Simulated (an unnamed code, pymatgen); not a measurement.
# What cell gives these lines?

A single-phase powder gives the lines below with Co Kα (mean) X-rays, λ = 1.79026 Å. Its formula is CdSiAsP.

Simulated with pymatgen: kinematic powder X-ray diffraction, neutral independent atoms without anomalous dispersion, Lorentz-polarisation factor of an unpolarised beam without monochromator; no thermal factor. Listed are lines of intensity 0.5 or more between 0° and 50°.

2θ in degrees (relative intensity): 19.237 (2.6), 20.108 (13), 20.318 (6.5), 25.211 (5.5), 31.907 (100), 34.170 (4.6), 34.299 (10), 35.707 (1.0), 36.199 (1.1), 39.045 (0.5), 40.872 (3.4), 41.312 (2.0), 41.427 (9.4), 41.754 (10), 47.047 (3.0)

Q: What are the crystal system, the lattice parameters and the possible space groups?

A cell with orthorhombic axes accounts for every line: 1/d² = h²/a² + k²/b² + l²/c². Least squares over the listed lines gives 1/a² = 0.030114, 1/b² = 0.029327 and 1/c² = 0.008711 Å⁻².

| 2θ (°) | 1/d² obs | hkl | 1/d² calc |
| --- | --- | --- | --- |
| 19.237 | 0.03484 | 002 | 0.03484 |
| 20.108 | 0.03804 | 011 | 0.03804 |
| 20.318 | 0.03883 | 101 | 0.03882 |
| 25.211 | 0.05944 | 110 | 0.05944 |
| 31.907 | 0.09428 | 112 | 0.09428 |
| 34.170 | 0.10772 | 013 | 0.10772 |
| 34.299 | 0.10851 | 103 | 0.10851 |
| 35.707 | 0.11731 | 020 | 0.11731 |
| 36.199 | 0.12045 | 200 | 0.12046 |
| 39.045 | 0.13937 | 004 | 0.13937 |
| 40.872 | 0.15215 | 022 | 0.15215 |
| 41.312 | 0.15530 | 202 | 0.15530 |
| 41.427 | 0.15613 | 121 | 0.15613 |
| 41.754 | 0.15849 | 211 | 0.15849 |
| 47.047 | 0.19881 | 114 | 0.19881 |

Cell: a = 5.7625 Å, b = 5.8394 Å, c = 10.7145 Å; volume 360.5 Å³. The axes may be named in another order, which changes the symbols below.

All indices obey h+k+l=2n, so the lattice is body-centred (I). The space group sets no further condition on zones or rows. Absences alone leave I222, I2_12_12_1, I2mm, Im2m, Imm2 and Immm; intensities must choose among them.

In the model, 4 formula units of CdSiAsP fill the cell, 22.5 Å³ a site, density 4.54 g/cm³.

Structure used (CdSiAsP, I2_12_12_1 (no. 24)):

```
site  atom       x       y       z
  4c    Cd     1/2     3/4  0.8828
  4a    As  0.7883       0     3/4
  4b     P     1/4  0.0484       0
  4c    Si       0     1/4  0.8791
```

The structure is made up (other elements in a known structure type) and was relaxed with DFT (r2SCAN) in that symmetry; it need not be stable.

Run times and hardware (CdSiAsP), all on 4 threads of Intel Xeon Platinum 8581C at 2.30GHz (Emerald Rapids), shared host:

| program | run | level | atoms | k-mesh | cutoff | wall time |
| --- | --- | --- | --- | --- | --- | --- |
| pymatgen | X-ray powder pattern | – | – | – | – | 1.1 s |
| unnamed code | cell relaxation | r2SCAN | 8 | 7×7×7 | 500 eV | 88 s |

[Logs are printed without paths, hosts, clocks, repeated set-up lines and the standing remarks that a program may print on its own settings, such as how far it seeks lower states.]

[A formula made up here can match a known compound.]
